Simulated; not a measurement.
# Interface layers in Ti/MgO/Ti, part 2 of 3

Aim: how does a layer inserted at one face change the conductance of Ti/MgO/Ti? Both electrodes are Ti hcp(0001); the barrier is MgO rock salt(111) (O and O faces). In the first transport cell, after relaxation, the nearest pair of electrode and barrier is Ti–O at 1.82 Å, along the normal, at the lower face and Ti–O at 1.81 Å, along the normal, at the upper one. Added layers are forced onto the same net, whatever their own spacing. All share a net of side 2.93 Å, which strains the lower electrode by +0.0 % and the barrier by -2.5 %, against typed lattice constants near PBE's. The first steps treat the bulk electrodes alone.

PBE DFT, plane waves, PAW files (the session's first sound run).

So far, transmission at the Fermi level (a spin, zone mean): step 4 (T(E) of the junction, inserted clean, atomic planes in the barrier 7) 8.8e-5; step 5 (conductance on a fine mesh, inserted clean, atomic planes in the barrier 7) 1.3e-4. Also channels of the lower lead: step 4 0.593; step 5 0.667.

## Step 6: Relaxing the interfaces, 16 atoms, inserted 1 monolayer of Ag at the left face

This step: PBE DFT, plane waves, PAW files.

System of this step: Ti/1 monolayer of Ag/MgO/Ti. The cell holds 16 atoms: 8 Ti, 1 Ag, 4 O and 3 Mg. Cell: a = 2.930 Å, b = 2.930 Å, c = 44.508 Å, α = 90.0°, β = 90.0°, γ = 120.0°. Vacuum lies along c.

The new interface needs a relaxation of its own, since bond lengths at the faces set the dipole and the overlap. A short slab in vacuum serves: only the barrier and the layers next to it are taken over, and later cells can add or drop layers in the barrier's middle. The dipole correction removes the field that unlike faces would set up across the vacuum.

input.yaml

```yaml
crystal:
  lattice:
    - [2.93, 0.0, 0.0]
    - [-1.465, 2.5374544331, 0.0]
    - [0.0, 0.0, 44.5079254794]
  atoms:
    - { symbol: Ti, position: [0.0, 0.0, 0.1797432685] }
    - { symbol: Ti, position: [0.33333333, 0.66666667, 0.2319811559] }
    - { symbol: Ti, position: [0.0, 0.0, 0.2842190433] }
    - { symbol: Ti, position: [0.33333333, 0.66666667, 0.3364569307] }
    - { symbol: Ag, position: [0.66666667, 0.33333333, 0.3948232066] }
    - { symbol: O, position: [0.66666667, 0.33333333, 0.4433538891] }
    - { symbol: Mg, position: [0.0, 0.0, 0.471401941] }
    - { symbol: O, position: [0.33333333, 0.66666667, 0.4994499929] }
    - { symbol: Mg, position: [0.66666667, 0.33333333, 0.5274980448] }
    - { symbol: O, position: [0.0, 0.0, 0.5555460967] }
    - { symbol: Mg, position: [0.33333333, 0.66666667, 0.5835941486] }
    - { symbol: O, position: [0.66666667, 0.33333333, 0.6116422005] }
    - { symbol: Ti, position: [0.66666667, 0.33333333, 0.6635430693] }
    - { symbol: Ti, position: [0.33333333, 0.66666667, 0.7157809567] }
    - { symbol: Ti, position: [0.66666667, 0.33333333, 0.7680188441] }
    - { symbol: Ti, position: [0.33333333, 0.66666667, 0.8202567315] }
kpoints:
  mp_grid: { grid: [12, 12, 1] }
scf:
  occupations: { method: fermi_dirac, width: 0.1 }
  max_iter: 150
hamiltonian:
  xc: pbe
efield:
  axis: 3
  dipole_correction: true
relax:
  f_tol: 0.04
  max_steps: 60
output:
  forces: true
```

The run is started by

```sh
dft run input.yaml --threads 4 --pin off --max-ram 12288MiB --backend cpu --events-out ev --progress --plain --runs-dir out
```

The job ended after 1.8 min (4 threads of Arm Neoverse V2, shared host; peak memory 1.3 GiB; 7 min of CPU time).

This run has no spin polarisation although its electron count is odd.

Relaxation path:

```csv
step,energy less that of the first step (eV),largest force component (eV/Å)
1,0.0000,3.7896
2,-1.1408,3.1980
3,-1.5174,3.0392
4,-1.8461,1.8123
5,-2.0312,0.3921
6,-2.1184,0.2330
7,-2.1423,0.1309
8,-2.1437,0.0339
9,-2.1437,0.0339
```

Forces are held to the 6 operations that the run works with; a distortion that breaks them can't arise in this run.

The atoms that moved most (Å):

```csv
atom,dx,dy,dz,length
Ti16,0.000,0.000,-0.688,0.688
Ti1,0.000,0.000,0.668,0.668
Ti3,0.000,0.000,0.620,0.620
Ti14,0.000,0.000,-0.615,0.615
Ti13,0.000,0.000,-0.615,0.615
Ti15,0.000,0.000,-0.542,0.542
Ti4,0.000,0.000,0.530,0.530
Ti2,0.000,0.000,0.516,0.516
```

Final coordinates:

```cif
data_structure
_symmetry_space_group_name_H-M 'P 1'
_symmetry_Int_Tables_number 1
_cell_length_a 2.9300
_cell_length_b 2.9300
_cell_length_c 44.5079
_cell_angle_alpha 90.000
_cell_angle_beta 90.000
_cell_angle_gamma 120.000
_cell_volume 330.90
loop_
_atom_site_label
_atom_site_type_symbol
_atom_site_fract_x
_atom_site_fract_y
_atom_site_fract_z
_atom_site_occupancy
Ti1 Ti 0.00000 0.00000 0.19475 1
Ti2 Ti 0.33333 0.66667 0.24358 1
Ti3 Ti 0.00000 0.00000 0.29816 1
Ti4 Ti 0.33333 0.66667 0.34837 1
Ag5 Ag 0.66667 0.33333 0.39993 1
O6 O 0.66667 0.33333 0.44649 1
Mg7 Mg 0.00000 0.00000 0.46963 1
O8 O 0.33333 0.66667 0.50048 1
Mg9 Mg 0.66667 0.33333 0.52571 1
O10 O 0.00000 0.00000 0.55633 1
Mg11 Mg 0.33333 0.66667 0.58167 1
O12 O 0.66667 0.33333 0.60991 1
Ti13 Ti 0.66667 0.33333 0.64973 1
Ti14 Ti 0.33333 0.66667 0.70196 1
Ti15 Ti 0.66667 0.33333 0.75584 1
Ti16 Ti 0.33333 0.66667 0.80479 1
```

This step gave:

```
free energy  : -35635.1896 eV
Fermi energy : 6.737 eV
```

The largest force component on a free atom ends at 0.034 eV/Å. At one or more of this run's solves the program warned of density in the dipole ramp over its bound, where dipole, forces and levels can be off.

## Step 7: Transmission over a wide range of energy, inserted 1 monolayer of Ag at the left face, gap between the electrodes 13.41 Å

This step: PBE DFT, plane waves, PAW files; ballistic transmission by layer matching between semi-infinite leads.

System of this step: Ti/1 monolayer of Ag/MgO/Ti. The cell holds 30 atoms: 22 Ti, 1 Ag, 4 O and 3 Mg. Cell: a = 2.930 Å, b = 2.930 Å, c = 73.974 Å, α = 90.0°, β = 90.0°, γ = 120.0°. Regions: left electrode, 11 atoms (11 Ti); barrier, 8 atoms (1 Ag, 4 O and 3 Mg); right electrode, 11 atoms (11 Ti). Vacuum lies along c.

A wide window again for the changed junction, to set beside the clean one.

input.yaml

```yaml
crystal:
  lattice:
    - [2.93, 0.0, 0.0]
    - [-1.465, 2.5374544331, 0.0]
    - [0.0, 0.0, 73.9744726398]
  atoms:
    - { symbol: Ti, position: [0.33333333, 0.66666667, 0.0946272376] }
    - { symbol: Ti, position: [0.0, 0.0, 0.1261712077] }
    - { symbol: Ti, position: [0.33333333, 0.66666667, 0.1577151779] }
    - { symbol: Ti, position: [0.0, 0.0, 0.189259148] }
    - { symbol: Ti, position: [0.33333333, 0.66666667, 0.2208031181] }
    - { symbol: Ti, position: [0.0, 0.0, 0.2523470882] }
    - { symbol: Ti, position: [0.33333333, 0.66666667, 0.2838910583] }
    - { symbol: Ti, position: [0.0, 0.0, 0.3154350284] }
[... 18 atom lines left out ...]
    - { symbol: Ti, position: [0.33333333, 0.66666667, 0.810740852] }
    - { symbol: Ti, position: [0.66666667, 0.33333333, 0.8422848221] }
    - { symbol: Ti, position: [0.33333333, 0.66666667, 0.8738287923] }
    - { symbol: Ti, position: [0.66666667, 0.33333333, 0.9053727624] }
kpoints:
  mp_grid: { grid: [12, 12, 1] }
scf:
  occupations: { method: fermi_dirac, width: 0.1 }
  max_iter: 150
hamiltonian:
  xc: pbe
output:
  transmission:
    kmesh: [18, 18]
    e_range: [-3, 3]
    de: 0.1
    leads: [[4, 6], [24, 26]]
  dos: { projected: true, e_range: [-6, 5], de: 0.05 }
  write_potential: true
  write_density: true
  volumetric_format: npy
  elf: true
```

Elapsed: 3.6 min, on 4 threads; peak memory 3.8 GiB; 14 min of CPU time.

Numbers from this step:

- free energy: -70630.6818 eV
- Fermi energy: 10.15 eV
- transmission at the Fermi level (a spin, zone mean): 5.25e-5
- channels of the lower lead: 0.5926
- channels of the upper lead: 0.5926
- potential step in the lower lead: 13.7 meV
- potential step in the upper lead: 13.6 meV

One spin. Table of transmission, zone mean by energy, zero at the Fermi level:

energy (eV), log10 transmission, zone mean and a bar from the least value:
```
    -3.00       -1.1 ##############################
    -2.80       -1.1 #############################
    -2.60       -1.1 ##############################
    -2.40       -1.5 ###########################
    -2.30       -1.4 ###########################
    -2.20       -1.6 ##########################
    -2.00       -1.2 #############################
    -1.80       -2.2 #####################
    -1.60       -3.2 ###############
    -1.30       -2.6 ###################
    -1.10       -2.1 ######################
    -0.90       -1.8 #########################
    -0.70       -2.2 ######################
    -0.50       -3.2 ##############
    -0.30       -1.9 #######################
    -0.10       -4.2 #######
     0.00       -4.3 ######
     0.10       -4.2 #######
     0.30       -4.1 #######
     0.50       -3.9 #########
     0.70       -4.0 #########
     0.90       -4.0 #########
     1.10       -4.3 ######
     1.30       -4.4 ######
     1.60       -3.7 ###########
     1.80       -4.6 ####
     2.00       -4.3 #######
     2.20       -5.0 #
     2.40       -4.9 ##
     2.60       -5.1 
     2.80       -5.1 
     3.00       -4.6 ####
```

One spin. The open channels, zone mean by energy, zero at the Fermi level:

```csv
energy (eV),lower lead,upper lead
-3.00,0.503,0.503
-2.80,0.577,0.577
-2.70,0.725,0.725
-2.50,0.815,0.815
-2.40,0.833,0.833
-2.20,0.843,0.843
-2.00,0.741,0.741
-1.90,0.741,0.741
-1.70,0.694,0.694
-1.50,0.571,0.571
-1.40,0.590,0.590
-1.20,0.830,0.830
-1.10,0.855,0.855
-0.90,1.36,1.36
-0.70,1.51,1.51
-0.60,1.38,1.36
-0.40,0.593,0.593
-0.20,0.488,0.488
-0.10,0.586,0.586
0.00,0.593,0.593
0.10,0.833,0.833
0.20,0.870,0.870
0.40,1.30,1.30
0.60,1.35,1.35
0.70,1.35,1.35
0.90,1.19,1.19
1.10,1.06,1.06
1.20,1.22,1.22
1.40,1.06,1.06
1.50,1.08,1.08
1.70,1.09,1.09
1.90,1.10,1.10
2.00,1.10,1.10
2.20,1.13,1.13
2.40,1.10,1.10
2.50,1.15,1.15
2.70,1.30,1.30
2.80,1.21,1.21
3.00,1.73,1.73
```

Transmission over k1 and k2. At 0.0000 eV from the Fermi level.

Ten even steps from '0' (0.00 × 1e-4) to '9' (9.73 × 1e-4):
```
000000000000000000
000000000000000000
000000000000000000
000000000000000000
000000010000000000
000000111100000000
000001197911000000
000000171171000000
000000191119100000
000000017117100000
000000011979110000
000000000111100000
000000000001000000
000000000000000000
000000000000000000
000000000000000000
000000000000000000
000000000000000000
```
Columns: k1 (b1) from -0.5 to 0.444; rows upwards: k2 (b2) from -0.5 to 0.444.

Open channels of the lower lead over k1 and k2. At 0.0000 eV from the Fermi level.

Ten even steps from '_' (0.00) to '@' (2.00):
```
________________________@@@@@@@@@@__
________________________@@@@@@@@@@@@
__________________________@@@@@@@@@@
@@________________________@@@@@@@@@@
@@____________@@____________@@@@@@@@
____________++++++++____________@@@@
__________@@++@@@@@@++@@____________
____________++@@@@@@@@++____________
____________++@@@@@@@@@@++__________
______________++@@@@@@@@++__________
______________@@++@@@@@@++@@________
__@@@@____________++++++++__________
@@@@@@@@@@____________@@____________
@@@@@@@@@@@@________________________
__@@@@@@@@@@________________________
__@@@@@@@@@@@@______________________
____@@@@@@@@@@______________________
________@@@@______________@@@@______
```
Columns: k1 (b1) from -0.5 to 0.444; rows upwards: k2 (b2) from -0.5 to 0.444.

Projected DOS an atom over height of the atomic layer and energy from the Fermi level. Layers: Ti Ti Ti Ti Ti Ti Ti Ti Ti Ti Ti Ag O Mg O Mg O Mg O Ti Ti Ti Ti Ti Ti Ti Ti Ti Ti Ti; projections on atoms miss part of the total, and the computed bands can run out at the top of the range; a column is the mean of 2 neighbouring layers, the last of those left over.

Ten even steps from '0' (0.00 states/eV) to '9' (2.88 states/eV), each cell a mean:
```
667762000277767
755542000155557
522232200022225
444442400144444
565553310265566
544454530134445
233332130133332
454552132155454
444442132244444
333331024133333
232321012123232
111112124211111
111112012311111
000004111300000
000007011300000
000009021200000
000004012200000
000006101100000
000009100100000
000008001300000
000002002400000
000000000400000
```
Columns: height of the atomic layer (Å) from 8.17 to 65.8 (not evenly spaced); rows upwards: energy from the Fermi level (eV) from -6 to 0.6.

Valence density in the ca plane at fractional y = 0.333, with atoms of Ag and O and Mg and Ti within 0.2 Å of it. It is the smooth field of the valence electrons, not physical close to the nuclei.

Values in e/Å³, 5 rows by 16 columns, each cell a mean:
```
 0  0  0  0  0  0  2  5  1  2  0  0  2  1  0  0
 0  0  0  0  0  0  5 13  2  5  0  0 12  4  0  0
 0  0  0  0  0  0  2  5  1  2  0  0  2  1  0  0
 0  0  0  0  0  0  0  0  0  0  0  0  0  0  0  0
 0  0  0  0  0  0  0  0  0  0  0  0  0  0  0  0
```
Columns run along c (16.0 Å, from fractional 0.35 to 0.56 of the cell), rows up along a (2.9 Å). Atoms in or near the plane, at fractional coordinates: Ag at (0.44, 0.67), O at (0.47, 0.67), Mg at (0.52, 0.67).

ELF in the ca plane at fractional y = 0.333, with atoms of Ag and O and Mg and Ti within 0.2 Å of it. It is the smooth field of the valence electrons, not physical close to the nuclei.

Values, 5 rows by 16 columns, each cell a mean:
```
0.73 0.14 0.20 0.23 0.16 0.17 0.42 0.78 0.36 0.43 0.27 0.34 0.29 0.44 0.31 0.35
0.62 0.20 0.06 0.32 0.16 0.06 0.58 0.59 0.44 0.39 0.38 0.74 0.41 0.36 0.40 0.59
0.73 0.14 0.20 0.23 0.16 0.17 0.42 0.78 0.36 0.43 0.27 0.34 0.29 0.44 0.31 0.35
0.20 0.12 0.66 0.20 0.49 0.40 0.07 0.27 0.11 0.28 0.25 0.20 0.26 0.22 0.29 0.18
0.20 0.12 0.66 0.20 0.49 0.40 0.07 0.27 0.11 0.28 0.25 0.20 0.26 0.22 0.29 0.18
```
Columns run along c (16.0 Å, from fractional 0.47 to 0.69 of the cell), rows up along a (2.9 Å). Atoms in or near the plane, at fractional coordinates: Mg at (0.52, 0.67), O at (0.57, 0.67), Ti at (0.59, 0.67), Ti at (0.65, 0.67).

Electrostatic potential energy in the ca plane at fractional y = 0.333, with atoms of Ag and O and Mg and Ti within 0.2 Å of it. With pseudopotentials it is smooth inside the atoms' cores, unlike the true potential.

Ten even steps from '0' (-34 eV) to '9' (14 eV), each cell a mean:
```
98888998888997434799878999999755799998887688
99999999999984101487214999998300489999961136
99999999999984100475002899997100289999950015
99999999999985212587325999998401589999972147
98888998888997545799889999999766899998888788
87667888667899888999999888999988999987889999
87557887556899999999998778999999999987789999
87667888667899878999999888999988999988889999
```
Columns run along c (16.0 Å, from fractional 0.37 to 0.58 of the cell; values clipped at the 3rd and 97th percentile), rows up along a (2.9 Å). Atoms in or near the plane, at fractional coordinates: Ag at (0.44, 0.67), O at (0.47, 0.67), Mg at (0.52, 0.67), O at (0.57, 0.67).

At the Fermi level the transmission is 5.3e-5, as a zone mean for one spin on this coarse mesh. In the worse lead the potential repeats within 14 meV, which the program lets pass.

## Step 8: Conductance, inserted 1 monolayer of Ag at the left face, gap between the electrodes 13.41 Å

The conductance of the changed junction, on the mesh and energies of the first conductance run.

input.yaml, as its differences from that of step 7:

```diff
@@ -45,10 +45,5 @@
   transmission:
-    kmesh: [18, 18]
-    e_range: [-3, 3]
-    de: 0.1
+    kmesh: [36, 36]
+    e_range: [-0.26, 0.27]
+    de: 0.0375
     leads: [[4, 6], [24, 26]]
-  dos: { projected: true, e_range: [-6, 5], de: 0.05 }
-  write_potential: true
-  write_density: true
-  volumetric_format: npy
-  elf: true
```

The job ended after 4.6 min (4 threads; peak memory 3.2 GiB; 17 min of CPU time).

Numbers from this step:

| Quantity | Value |
| --- | --- |
| transmission at the Fermi level (a spin, zone mean) | 6.56e-5 |
| channels of the lower lead | 0.6667 |
| channels of the upper lead | 0.6667 |
| ballistic conductance of the upper lead | 6.82e14 S/m² |
| junction conductance | 1.72e11 S/m² |
| error estimates by source, in the log's order | 0.6, 32.6, 28, 44.3, 32.4 % |
| resistance-area product beyond the leads | 5.816 Ω um² |

One spin. The transmission, zone mean by energy, zero at the Fermi level:

```csv
energy (eV),"transmission, zone mean"
-0.260,2.1e-4
-0.223,2.1e-4
-0.185,1.0e-4
-0.147,9.2e-5
-0.110,8.3e-5
-0.072,8.6e-5
-0.035,9.9e-5
0.003,6.6e-5
0.040,6.4e-5
0.077,6.2e-5
0.115,5.9e-5
0.152,6.2e-5
0.190,6.7e-5
0.228,7.3e-5
0.265,7.5e-5
```

One spin. Open channels, zone mean, lower lead = upper lead against energy, zero at the Fermi level:

```csv
energy (eV),"open channels, zone mean, lower lead = upper lead"
-0.260,0.486
-0.223,0.514
-0.185,0.573
-0.147,0.605
-0.110,0.573
-0.072,0.596
-0.035,0.637
0.003,0.667
0.040,0.681
0.077,0.699
0.115,0.755
0.152,0.843
0.190,0.940
0.228,0.991
0.265,1.05
```

Transmission over k1 and k2. At 0.0025 eV from the Fermi level.

Ten even steps from '_' (0.00 × 1e-4) to '@' (9.30 × 1e-4), each cell a mean:
```
________________________________________________________________________
________________________________________________________....____________
________________________________________________________________________
________________________________________________________________________
__________________________________________________________..______..____
________________________________________________________________________
______________________--::::....::::--..________________________________
______________________--....********..::..______________________________
______________________..__@@@@##**##%%%%++....__________________________
______________________::..@@##++::::--==##%%--::________________________
______________________==..==@@++..++::----##@@..::::____________________
________________________::::**@@++::----..++%%@@..--____________________
____________________________..--####**====**%%@@__::____________________
______________________________..::++++%%%%@@@@==..::____________________
__________________________________::::::::....::::==____________________
____________________________________....____........____________________
______..________________________________________________________________
______..________..______________________________________________________
________________________________________________________________________
________________________________________________________________________
________________________________________________________________________
________________________________________________________________________
```
Columns: k1 (b1) from -0.5 to 0.472; rows upwards: k2 (b2) from -0.5 to 0.472.

G = 1.7e11 S/m² (1/G = 5.82 Ω µm²), 1.4 times the clean junction, a change inside the error estimates. The largest error estimate is 44 %, from the leads' potential steps. In the worse lead the potential repeats within 14 meV, which the program lets pass, though it still puts 44 % of error on the junction's conductance through them.

[end of part 2 of 3]

[Logs are printed without paths, hosts, clocks, repeated set-up lines and the standing remarks that a program may print on its own settings, such as how far it seeks lower states.]

[Hosts, paths, dates, database ids (printed as entryN), source tags and the programs' standing remarks are cut or masked in the printed files.]
